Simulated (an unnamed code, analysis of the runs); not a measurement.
# Scatterers in a linear Sn chain, part 4 of 5

Wanted: T(E), conductance and thermopower of the chain with each of a few defects.

unnamed code; DFT PBE, plane waves, PAW; relaxation of a chain's period (the session's first sound run).

So far, conductance of the junction (G₀): step 5 (the open system, 14 atoms, spin none, defect HH set into …) 0.360. Also channels at the energy nearest the Fermi level, one spin: step 3 (the wire at its relaxed period) 3.

**7. Relaxation of the scattering region, 12 atoms, spin collinear, defect one Sn replaced by Ti**

This step: DFT PBE, plane waves, PAW; relaxation of a junction in a chain, ends held (unnamed code).

System of this step: linear Sn chain, one Sn replaced by Ti. The cell holds 12 atoms: 11 Sn and 1 Ti. Cell: a = 7.500 Å, b = 7.500 Å, c = 33.827 Å, α = 90.0°, β = 90.0°, γ = 90.0°. Regions: held atoms, 7 atoms (7 Sn); free atoms, 5 atoms (4 Sn and 1 Ti). Vacuum lies along a and b. The structure's axis is c.

5 atoms at the defect are free to relax, while 7 stay where the perfect chain has them, so that the ends still repeat as a lead.

Contents of input.yaml:

```yaml
crystal:
  lattice:
    - [7.5, 0.0, 0.0]
    - [0.0, 7.5, 0.0]
    - [0.0, 0.0, 33.8273346008]
  atoms:
    - { symbol: Sn, position: [0.5, 0.5, 0.0] }
    - { symbol: Sn, position: [0.5, 0.5, 0.082402134] }
    - { symbol: Sn, position: [0.5, 0.5, 0.164804267] }
    - { symbol: Sn, position: [0.5, 0.5, 0.247206401] }
    - { symbol: Sn, position: [0.5, 0.5, 0.329608535] }
    - { symbol: Sn, position: [0.5, 0.5, 0.412010669] }
    - { symbol: Ti, position: [0.5, 0.5, 0.5], spin: 2.0 }
    - { symbol: Sn, position: [0.5, 0.5, 0.587989331] }
    - { symbol: Sn, position: [0.5, 0.5, 0.670391465] }
    - { symbol: Sn, position: [0.5, 0.5, 0.752793599] }
    - { symbol: Sn, position: [0.5, 0.5, 0.835195733] }
    - { symbol: Sn, position: [0.5, 0.5, 0.917597866] }
magnetization:
  spin_polarized: true
kpoints:
  mp_grid: { grid: [1, 1, 2] }
scf:
  occupations: { method: fermi_dirac, width: 0.05 }
hamiltonian:
  xc: pbe
relax:
  constraints: [{ sites: [0, 1, 2, 3, 9, 10, 11] }]
  f_tol: 0.03
  max_steps: 40
```

The run is started by

```
$ dft run input.yaml --threads 4 --pin off --max-ram 8192MiB --backend cpu --events-out ev --progress --plain --runs-dir out
```

Numbers of over 12 decimals in the logs are rounded to 6 here.

Output:

```text
[...]
Crystal: 12 atoms, lattice volume = 1902.788 Å³
Basis set: ecut = 420 eV, 37249 PW (Γ), exchange–correlation on 108×108×480 points (8 copies of the dense FFT grid, shifted against one another)
Bands: 101, of which v1, the nominal top of the filled ones, is band 83 counted from 1 (82 counted from 0)
Symmetry: 16 space group operations
[...]
k-points: 2
[...]
Starting moments: Σ|m| = 2 μB on 1 of 12 sites
[...]
SCF iter   1: F=—  HF=-68747.744095 eV  |F-HF|=—  |Δ(HF+E_count)|=         —  Δρ=4.63e-3 (↑4.63e-3 ↓4.20e-3)  dr2=5.81e0  dr2_m=2.62e-2  M=2.056 μB ∫|m|=2.566 μB  β_m=0.30  ethr=3.10e-3  ⟨swp⟩=7.5  Hψ=1806  notcnv=0
[...]
SCF iter  15: F=-68747.423800 eV  HF=-68747.423801 eV  |F-HF|=1.74e-7  |Δ(HF+E_count)|=   5.34e-6  Δρ=4.13e-6 (↑4.13e-6 ↓2.36e-6)  dr2=5.71e-7  dr2_m=1.34e-7  M=4.055 μB ∫|m|=7.009 μB  ethr=3.28e-9  ⟨swp⟩=3.0  Hψ=1277  notcnv=0
SCF 1 converged in 15 iterations: F = -68747.423800 eV  dr2 = 5.71e-7
[...]
relax step   1: F+E_penalty+E_count = -68747.42380047 eV  Δ(F+E_penalty+E_count) = +0.000e0 eV  max|allowed force component| = 5.246e-1 eV/Å  Δτ_max = 0.0000 Å  (15 SCF iters, dr2 threshold 2.25e-5 eV, accepted)
[...]
Starting moments: Σ|m| = 2 μB on 1 of 12 sites; this step starts from the density that it was given
[...]
SCF iter   1: F=—  HF=-68747.486015 eV  |F-HF|=—  |Δ(HF+E_count)|=         —  Δρ=8.01e-4 (↑5.85e-4 ↓8.01e-4)  dr2=2.02e-1  dr2_m=1.47e-3  M=4.063 μB ∫|m|=6.986 μB  β_m=0.30  ethr=1.21e-4  ⟨swp⟩=2.0  Hψ=1346  notcnv=0  defer=8
[...]
spin=Collinear: Resta preconditioning applied to the charge; magnetization (m = ρ↑ − ρ↓) channel mixes plain (no charge-response kernel on spin).
SCF iter   2: F=—  HF=-68747.555339 eV  |F-HF|=—  |Δ(HF+E_count)|=   6.93e-2  Δρ=1.60e-3 (↑1.60e-3 ↓6.86e-4)  dr2=2.82e0  dr2_m=9.33e-3  M=3.968 μB ∫|m|=6.743 μB  β_m=0.10  ethr=1.21e-4  ⟨swp⟩=4.0  Hψ=531  notcnv=0  defer=11  recentre
[...]
SCF iter  15: F=-68747.495365 eV  HF=-68747.495366 eV  |F-HF|=1.17e-7  |Δ(HF+E_count)|=   2.73e-8  Δρ=1.70e-6 (↑1.70e-6 ↓1.19e-6)  dr2=2.35e-7  dr2_m=2.93e-8  M=4.020 μB ∫|m|=6.955 μB  ethr=3.17e-9  ⟨swp⟩=3.2  Hψ=831  notcnv=0
SCF 2 converged in 15 iterations: F = -68747.495365 eV  dr2 = 2.35e-7
relax step   2: F+E_penalty+E_count = -68747.49536545 eV  Δ(F+E_penalty+E_count) = -7.156e-2 eV  max|allowed force component| = 1.415e-1 eV/Å  Δτ_max = 0.0989 Å  (15 SCF iters, dr2 threshold 1.72e-5 eV, accepted)
SCF iter   1: F=—  HF=-68747.503951 eV  |F-HF|=—  |Δ(HF+E_count)|=         —  Δρ=4.00e-4 (↑3.47e-4 ↓4.00e-4)  dr2=4.25e-2  dr2_m=4.78e-4  M=4.028 μB ∫|m|=6.965 μB  β_m=0.65  ethr=3.45e-4  ⟨swp⟩=4.8  Hψ=736  notcnv=0  defer=11
[...]
SCF iter  13: F=-68747.505583 eV  HF=-68747.505584 eV  |F-HF|=2.08e-7  |Δ(HF+E_count)|=   4.62e-8  Δρ=1.34e-6 (↑1.34e-6 ↓7.62e-7)  dr2=2.53e-7  dr2_m=1.33e-8  M=3.997 μB ∫|m|=6.978 μB  ethr=7.54e-10  ⟨swp⟩=3.0  Hψ=957  notcnv=0
SCF 3 converged in 13 iterations: F = -68747.505583 eV  dr2 = 2.53e-7
relax step   3: F+E_penalty+E_count = -68747.50558346 eV  Δ(F+E_penalty+E_count) = -1.022e-2 eV  max|allowed force component| = 3.863e-2 eV/Å  Δτ_max = 0.0476 Å  (13 SCF iters, dr2 threshold 1.25e-6 eV, accepted)
SCF iter   1: F=—  HF=-68747.506081 eV  |F-HF|=—  |Δ(HF+E_count)|=         —  Δρ=7.99e-5 (↑5.35e-5 ↓7.99e-5)  dr2=1.98e-3  dr2_m=2.03e-5  M=3.997 μB ∫|m|=6.972 μB  β_m=0.65  ethr=7.52e-6  ⟨swp⟩=2.2  Hψ=667  notcnv=0  defer=12
[...]
SCF iter  14: F=-68747.505919 eV  HF=-68747.505919 eV  |F-HF|=6.17e-8  |Δ(HF+E_count)|=  4.07e-10  Δρ=4.41e-7 (↑4.41e-7 ↓1.82e-7)  dr2=6.42e-8  dr2_m=9.75e-10  M=3.989 μB ∫|m|=6.960 μB  ethr=6.02e-11  ⟨swp⟩=1.2  Hψ=825  notcnv=0
SCF 4 converged in 14 iterations: F = -68747.505919 eV  dr2 = 6.42e-8
relax step   4: F+E_penalty+E_count = -68747.50591862 eV  Δ(F+E_penalty+E_count) = -3.352e-4 eV  max|allowed force component| = 1.783e-3 eV/Å  Δτ_max = 0.0099 Å  (14 SCF iters, accepted)
SCF converged after 14 iterations
Magnetization: 3.9887 μB (84.9944 up, 81.0056 down)
Absolute magnetization: 7.0005 μB (∫|ρ↑−ρ↓|, with the PAW one-centre terms)
[...]
Per-site moments (μB) at R_I (Å): [(0.138894, 1.149821), (-0.072101, 1.149821), (0.044708, 1.149821), (0.117393, 1.149821), (-0.122532, 1.128759), (0.136062, 1.128759), (1.969121, 1.184317), (0.136062, 1.128759), (-0.122532, 1.128759), (0.117393, 1.149821), (0.044708, 1.149821), (-0.072101, 1.149821)]
Free energy (F): -68747.505919 eV
[...]
Internal energy: -68747.417665 eV  (E = F + TS)
E sigma→0 (E₀):  -68747.461792 eV
Entropy (-TS):   -0.088253 eV (-7.354 meV/atom)
Fermi energy:    -1.770245 eV
[...]
--- Forces (eV/Å), atoms counted from 1 ---
  atom   1  Sn    -0.00000000    -0.00000000     0.00000000
  atom   2  Sn    -0.00000000     0.00000000    -0.07056775
  atom   3  Sn    -0.00000000     0.00000000    -0.10079965
  atom   4  Sn     0.00000000    -0.00000000     0.47748937
  atom   5  Sn     0.00000000     0.00000000     0.00013223
  atom   6  Sn     0.00000000     0.00000000     0.00178327
  atom   7  Ti     0.00000000     0.00000000     0.00000000
  atom   8  Sn     0.00000000    -0.00000000    -0.00178327
  atom   9  Sn     0.00000000    -0.00000000    -0.00013223
  atom  10  Sn     0.00000000     0.00000000    -0.47748937
  atom  11  Sn    -0.00000000     0.00000000     0.10079965
  atom  12  Sn    -0.00000000     0.00000000     0.07056775
  max |Σ_I F_I| component: 4.16e-17 eV/Å
--- Relaxed structure (4 steps of the walk, 4 accepted, 0 SCFs on fresh bases) ---
  F+E_penalty+E_count = -68747.50591862 eV   max|allowed force component| = 1.783e-3 eV/Å
  atoms:
    - { symbol: Sn, position: [0.5, 0.5, 0.0] }
    - { symbol: Sn, position: [0.5, 0.5, 0.082402134] }
    - { symbol: Sn, position: [0.5, 0.5, 0.164804267] }
    - { symbol: Sn, position: [0.5, 0.5, 0.247206401] }
    - { symbol: Sn, position: [0.5, 0.5, 0.334233] }
    - { symbol: Sn, position: [0.5, 0.5, 0.415126] }
    - { symbol: Ti, position: [0.5, 0.5, 0.500000] }
    - { symbol: Sn, position: [0.5, 0.5, 0.584874] }
    - { symbol: Sn, position: [0.5, 0.5, 0.665767] }
    - { symbol: Sn, position: [0.5, 0.5, 0.752794] }
    - { symbol: Sn, position: [0.5, 0.5, 0.835195733] }
    - { symbol: Sn, position: [0.5, 0.5, 0.917598] }
```

The job ended after 55 s (4 threads of AMD EPYC 9B14 (Zen 4), shared host; peak memory 3.6 GiB).

The steps of the relaxation:

| step | energy less that of the first step (eV) | largest force component (eV/Å) |
| --- | --- | --- |
| 1 | 0.0000 | 0.5246 |
| 2 | -0.0716 | 0.1415 |
| 3 | -0.0818 | 0.0386 |
| 4 | -0.0821 | 0.0018 |

The run keeps the 16 symmetry operations that it works with, so distortions that break them were not tested.

The atoms that moved most (Å):

| atom | dx | dy | dz | length |
| --- | --- | --- | --- | --- |
| Sn9 | 0.000 | 0.000 | -0.156 | 0.156 |
| Sn5 | 0.000 | 0.000 | 0.156 | 0.156 |
| Sn8 | 0.000 | 0.000 | -0.105 | 0.105 |
| Sn6 | 0.000 | 0.000 | 0.105 | 0.105 |

This step gave:

```
energy at zero smearing : -68747.4618 eV
total moment            : 3.989 μB
absolute moment         : 7.001 μB
```

Site moment by atom:

| atom | site moment (μB) |
| --- | --- |
| Sn1 | 0.14 |
| Sn2 | -0.07 |
| Sn3 | 0.04 |
| Sn4 | 0.12 |
| Sn5 | -0.12 |
| Sn6 | 0.14 |
| Ti7 | 1.97 |
| Sn8 | 0.14 |
| Sn9 | -0.12 |
| Sn10 | 0.12 |
| Sn11 | 0.04 |
| Sn12 | -0.07 |

The largest force component on a free atom ends at 0.002 eV/Å, under the limit of 0.03. Ti ends nearest to Sn at 2.87 Å and Sn at 2.87 Å; its sphere holds +1.97 μB.

**8. Transmission between the leads, 12 atoms, spin collinear, defect one Sn replaced by Ti**

This step: DFT PBE, plane waves, PAW; transmission of a junction in a chain (unnamed code).

The transmission is computed for this geometry, now with spin, unlike the transmission run before, since moments are present or seeded here.

Contents of input.yaml:

```yaml
crystal:
  lattice:
    - [7.5, 0.0, 0.0]
    - [0.0, 7.5, 0.0]
    - [0.0, 0.0, 33.8273346008]
  atoms:
    - { symbol: Sn, position: [0.5, 0.5, 0.0] }
    - { symbol: Sn, position: [0.5, 0.5, 0.082402134] }
    - { symbol: Sn, position: [0.5, 0.5, 0.164804267] }
    - { symbol: Sn, position: [0.5, 0.5, 0.247206401] }
    - { symbol: Sn, position: [0.5, 0.5, 0.3342330251], spin: -0.12 }
    - { symbol: Sn, position: [0.5, 0.5, 0.4151257207], spin: 0.14 }
    - { symbol: Ti, position: [0.5, 0.5, 0.5], spin: 1.97 }
    - { symbol: Sn, position: [0.5, 0.5, 0.5848742793], spin: 0.14 }
    - { symbol: Sn, position: [0.5, 0.5, 0.6657669749], spin: -0.12 }
    - { symbol: Sn, position: [0.5, 0.5, 0.752793599] }
    - { symbol: Sn, position: [0.5, 0.5, 0.835195733] }
    - { symbol: Sn, position: [0.5, 0.5, 0.917597866] }
magnetization:
  spin_polarized: true
kpoints:
  mp_grid: { grid: [1, 1, 4] }
scf:
  occupations: { method: fermi_dirac, width: 0.05 }
hamiltonian:
  xc: pbe
output:
  transmission:
    e_range: [-2, 2]
    de: 0.035
    kmesh: [1, 1]
    reduced_basis: true
    leads: [[11, 0]]
  dos: { projected: true, e_range: [-4, 3] }
  write_potential: true
  write_density: true
  volumetric_format: npy
```

Output:

```text
[...]
Crystal: 12 atoms, lattice volume = 1902.788 Å³
Basis set: ecut = 420 eV, 37249 PW (Γ)
Bands: 102, of which v1, the nominal top of the filled ones, is band 83 counted from 1 (82 counted from 0)
Symmetry: 16 space group operations
[...]
k-points: 3 of 4
[...]
Starting moments: Σ|m| = 2.49 μB on 5 of 12 sites
[...]
SCF iter   1: F=—  HF=-68747.238244 eV  |F-HF|=—  |Δ(HF+E_count)|=         —  Δρ=4.53e-3 (↑4.53e-3 ↓4.23e-3)  dr2=5.74e0  dr2_m=2.15e-2  M=2.048 μB ∫|m|=2.856 μB  β_m=0.30  ethr=3.10e-3  ⟨swp⟩=7.3  Hψ=2628  notcnv=0
[...]
SCF iter  16: F=-68747.507225 eV  HF=-68747.507225 eV  |F-HF|=1.21e-8  |Δ(HF+E_count)|=   4.59e-8  Δρ=5.57e-7 (↑5.57e-7 ↓3.09e-7)  dr2=2.02e-8  dr2_m=2.63e-9  M=3.948 μB ∫|m|=7.002 μB  ethr=1.78e-11  ⟨swp⟩=4.2  Hψ=1395  notcnv=0
SCF 1 converged in 16 iterations: F = -68747.507225 eV  dr2 = 2.02e-8
[...]
transmission: 86 of 516 steps passed
transmission: 129 of 516 steps passed
[...]
transmission: 516 of 516 steps passed
Symmetry: 8 space group operations
[...]
SCF iter   4: F=—  HF=-68747.506436 eV  |F-HF|=—  |Δ(HF+E_count)|=   1.07e-3  Δρ=8.26e-5 (↑8.26e-5 ↓2.27e-5)  dr2=1.58e-3  dr2_m=2.85e-5  M=3.945 μB ∫|m|=6.996 μB  ethr=6.02e-7  ⟨swp⟩=1.0  Hψ=1505  notcnv=0
an SCF along what the orbitals of the run's state read of its open shells (or to have them read: on a GPU, or by another smearing), with 8 of the crystal's symmetry operations given up, reached no lower state that the run goes on to. This is no proof of a minimum
[...]
SCF iter   3: F=—  HF=-68747.493072 eV  |F-HF|=—  |Δ(HF+E_count)|=   1.66e-2  Δρ=5.20e-4 (↑5.20e-4 ↓1.04e-4)  dr2=3.22e-2  dr2_m=1.07e-3  M=3.932 μB ∫|m|=6.977 μB  ethr=6.02e-7  ⟨swp⟩=1.2  Hψ=2001  notcnv=0
[...]
SCF converged after 16 iterations
Magnetization: 3.9482 μB (84.9741 up, 81.0259 down)
Absolute magnetization: 7.0439 μB (∫|ρ↑−ρ↓|, with the PAW one-centre terms)
[...]
Per-site moments (μB) at R_I (Å): [(0.137872, 1.149821), (-0.079943, 1.149821), (0.038378, 1.149821), (0.110188, 1.149821), (-0.126666, 1.128759), (0.139747, 1.128759), (1.965512, 1.184317), (0.139747, 1.128759), (-0.126666, 1.128759), (0.110188, 1.149821), (0.038378, 1.149821), (-0.079943, 1.149821)]
Free energy (F): -68747.507225 eV
[...]
Internal energy: -68747.432725 eV  (E = F + TS)
E sigma→0 (E₀):  -68747.469975 eV
Entropy (-TS):   -0.074500 eV (-6.208 meV/atom)
Fermi energy:    -1.764158 eV
[...]
--- Band table (eV; the first three rows and the last of 6) ---
  k-point 0 ↑: bands = [... 79 lower, -2.1980, -2.1980, -1.9721, -1.9708, -1.8363, -1.8363, -1.8147, -1.5367, ... 15 higher]
  k-point 1 ↑: bands = [... 79 lower, -2.1188, -2.1188, -1.9708, -1.9026, -1.8970, -1.8970, -1.6025, -1.4635, ... 15 higher]
  k-point 2 ↑: bands = [... 79 lower, -2.0196, -2.0196, -1.9968, -1.9968, -1.9708, -1.8947, -1.3469, -1.3466, ... 15 higher]
  k-point 2 ↓: bands = [... 79 lower, -1.9661, -1.9661, -1.5859, -1.5859, -1.2085, -1.1969, -1.1969, -0.8489, ... 15 higher]
--- Transmission ---
  basis      : 497 plane waves across, 43 finite elements along
  points     : 1, standing for a mesh of 1 x 1
[...]
filled         : 8.0 meV under the level at which it is neutral
    channels       : 3.000000e0 up, 3.000000e0 down
[...]
junction   : crystal 0 to crystal 0, 0.70 to 31.74 Å
    transmission   : 8.548219e-1 up, 3.443542e-1 down
    error estimate : 7.280861e-5 up, 4.378350e-5 down from the reduction of the transverse basis, at the most 5.666100e-4 at 1.955000 eV
    conductance    : 8.3888e13 S/m² at 300 K (8.4028e13 on every other energy)
[...]
resistance     : 8.9595e-3 Ω µm² beyond half of each lead's own
```

The job ended after 3.1 min (4 threads; peak memory 4.7 GiB; 12 min of CPU time).

This step gave:

| Property | Result |
| --- | --- |
| energy at zero smearing | -68747.4700 eV |
| total moment | 3.948 μB |
| absolute moment | 7.044 μB |
| transmission at the energy nearest the Fermi level, spin up | 0.8548 |
| transmission at the energy nearest the Fermi level, spin down | 0.3444 |
| channels at the energy nearest the Fermi level, spin up | 3 |
| channels at the energy nearest the Fermi level, spin down | 3 |
| step of the lead's Hamiltonian | 233.2 meV |
| conductance of the junction | 0.6090 G₀ |

Transmission against energy, zero at the Fermi level:

```csv
energy (eV),spin up,spin down
-2.000,0.543,0.230
-1.790,0.572,0.269
-1.615,0.598,0.301
-1.405,0.625,0.334
-1.195,0.642,0.356
-0.985,0.646,0.367
-0.810,0.640,0.368
-0.600,2.52,0.361
-0.530,2.61,0.360
-0.390,1.81,0.555
-0.215,2.62,0.365
-0.005,0.855,0.344
0.205,0.946,0.389
0.415,1.91,0.485
0.590,2.43,0.484
0.800,2.30,0.567
1.010,2.04,1.05
1.185,1.78,1.83
1.395,1.76,1.99
1.535,2.02,2.07
1.605,2.21,1.13
1.815,2.57,1.11
```

Open channels of the lead against energy, zero at the Fermi level:

| energy (eV) | spin up | spin down |
| --- | --- | --- |
| -2.00 | 1 | 1 |
| -1.90 | 1 | 1 |
| -1.79 | 1 | 1 |
| -1.69 | 1 | 1 |
| -1.58 | 1 | 1 |
| -1.48 | 1 | 1 |
| -1.37 | 1 | 1 |
| -1.23 | 1 | 1 |
| -1.12 | 1 | 1 |
| -1.02 | 1 | 1 |
| -0.92 | 3 | 1 |
| -0.81 | 3 | 1 |
| -0.70 | 3 | 1 |
| -0.60 | 3 | 3 |
| -0.49 | 3 | 3 |
| -0.39 | 3 | 3 |
| -0.28 | 3 | 3 |
| -0.18 | 3 | 3 |
| -0.07 | 3 | 3 |
| -0.01 | 3 | 3 |
| 0.07 | 3 | 3 |
| 0.17 | 3 | 3 |
| 0.28 | 3 | 3 |
| 0.38 | 3 | 3 |
| 0.48 | 3 | 3 |
| 0.59 | 3 | 3 |
| 0.69 | 3 | 3 |
| 0.80 | 3 | 3 |
| 0.91 | 3 | 3 |
| 1.01 | 3 | 3 |
| 1.11 | 3 | 3 |
| 1.22 | 3 | 3 |
| 1.36 | 3 | 3 |
| 1.47 | 3 | 3 |
| 1.57 | 3 | 3 |
| 1.68 | 3 | 3 |
| 1.78 | 3 | 3 |
| 1.89 | 3 | 3 |
| 1.99 | 3 | 3 |

Projected DOS an atom over height of the atomic layer and energy from the Fermi level. Layers: Sn Sn Sn Sn Sn Sn Ti Sn Sn Sn Sn Sn (hydrogen named only where alone); broadened by a Gaussian of 0.15 eV, since few k-points sample the long cell.

Ten even steps from '_' (0.00 states/eV) to '@' (4.80 states/eV), each cell a mean:
```
........::::==::::......
::..::....::--::....::..
::__........==........__
..::..::..::##::..::..::
..--..--..::==::..--..--
::..::::..::==::..::::..
::::::..::==@@==::..::::
--------++++##++++------
====++======--======++==
----::::..........::::--
________________________
________________________
________________________
________________________
________________________
________________________
________________________
________________________
________________________
________________________
________________________
........__________......
```
Columns: height of the atomic layer (Å) from 0 to 31.0; rows upwards: energy from the Fermi level (eV) from -3.98 to 1.47.

The conductance is 0.609 G₀, with 3 spin-up and 3 spin-down channels open in the lead. The lead's Hamiltonian steps by 233.2 meV, which the program calls too much for a lead. The largest term of the program's error estimate is 89 %.

**9. Conductance and thermopower from T(E), 12 atoms**

This step: Landauer integrals over the computed T(E), interpolated linearly between its energies (analysis of the runs above).

This step gave:

* conductance at 300 K, interpolated from T(E): 0.6105 G₀
* thermopower at 300 K: 8.570 μV/K
* Lorenz number over L0: 1.098
* spin polarisation of the transmission: 42.36 %

T(E) held rigid; rough near sharp steps of T(E). The conductance at 300 K by shift of the leads' level:

shift of the leads' level (eV), conductance at 300 K (G₀) and a bar from the least value:
```
    -1.65       0.44 
    -1.55       0.46 
    -1.40       0.48 #
    -1.30       0.49 #
    -1.20       0.50 #
    -1.10       0.50 #
    -0.95       0.51 #
    -0.85       0.51 #
    -0.75       0.67 ####
    -0.65       1.31 #################
    -0.50       1.41 ###################
    -0.40       1.22 ###############
    -0.30       1.27 ################
    -0.15       1.12 #############
    -0.05       0.66 ####
     0.05       0.59 ###
     0.15       0.63 ####
     0.30       0.86 ########
     0.40       1.14 ##############
     0.50       1.38 ###################
     0.65       1.45 ####################
     0.75       1.43 ####################
     0.85       1.44 ####################
     0.95       1.49 #####################
     1.10       1.68 #########################
     1.20       1.81 ###########################
     1.30       1.87 ############################
     1.40       1.88 #############################
     1.55       1.96 ##############################
     1.65       1.74 ##########################
```

T(E) held rigid; rough near sharp steps of T(E). Thermopower at 300 K against shift of the leads' level:

shift of the leads' level (eV), thermopower at 300 K (μV/K) and a bar from the least value:
```
     -1.6       -2.5 ################
     -1.4       -1.8 ################
     -1.2       -1.0 #################
     -1.0       -0.1 ##################
     -0.8      -20.0 
     -0.6       -6.2 #############
     -0.4        6.0 #######################
     -0.2       13.2 ##############################
      0.0        8.6 ##########################
      0.2      -13.7 ######
      0.4      -18.3 ##
      0.6       -0.8 #################
      0.8       -0.5 ##################
      1.0       -5.4 #############
      1.2       -3.7 ###############
      1.4       -1.1 #################
      1.6        9.7 ###########################
```

The two levels move by half the bias each and T(E) is held rigid. Current from the zero-bias T(E) against bias:

| bias (V) | current from the zero-bias T(E) (μA) |
| --- | --- |
| 0.000 | 0 |
| 0.100 | 4.77 |
| 0.200 | 9.89 |
| 0.300 | 16.0 |
| 0.400 | 23.3 |
| 0.500 | 31.4 |
| 0.600 | 39.6 |
| 0.700 | 47.9 |
| 0.800 | 56.8 |
| 0.900 | 66.3 |
| 1.000 | 76.7 |
| 1.100 | 87.7 |
| 1.200 | 98.9 |
| 1.300 | 110 |
| 1.400 | 120 |
| 1.500 | 129 |
| 1.600 | 137 |
| 1.700 | 144 |
| 1.800 | 152 |
| 1.900 | 159 |
| 2.000 | 167 |

The thermopower is 8.57 μV/K. The Lorenz ratio is 1.10, where the Wiedemann-Franz law gives 1. Moving the level by up to 0.1 eV either way gives -3.8 to 41 μV/K.

(Part 4 of 5 ends here.)

[Logs are printed without paths, hosts, clocks, repeated set-up lines and the standing remarks that a program may print on its own settings, such as how far it seeks lower states.]

[Hosts, paths, dates, database ids (printed as entryN), source tags and the programs' standing remarks are cut or masked in the printed files.]
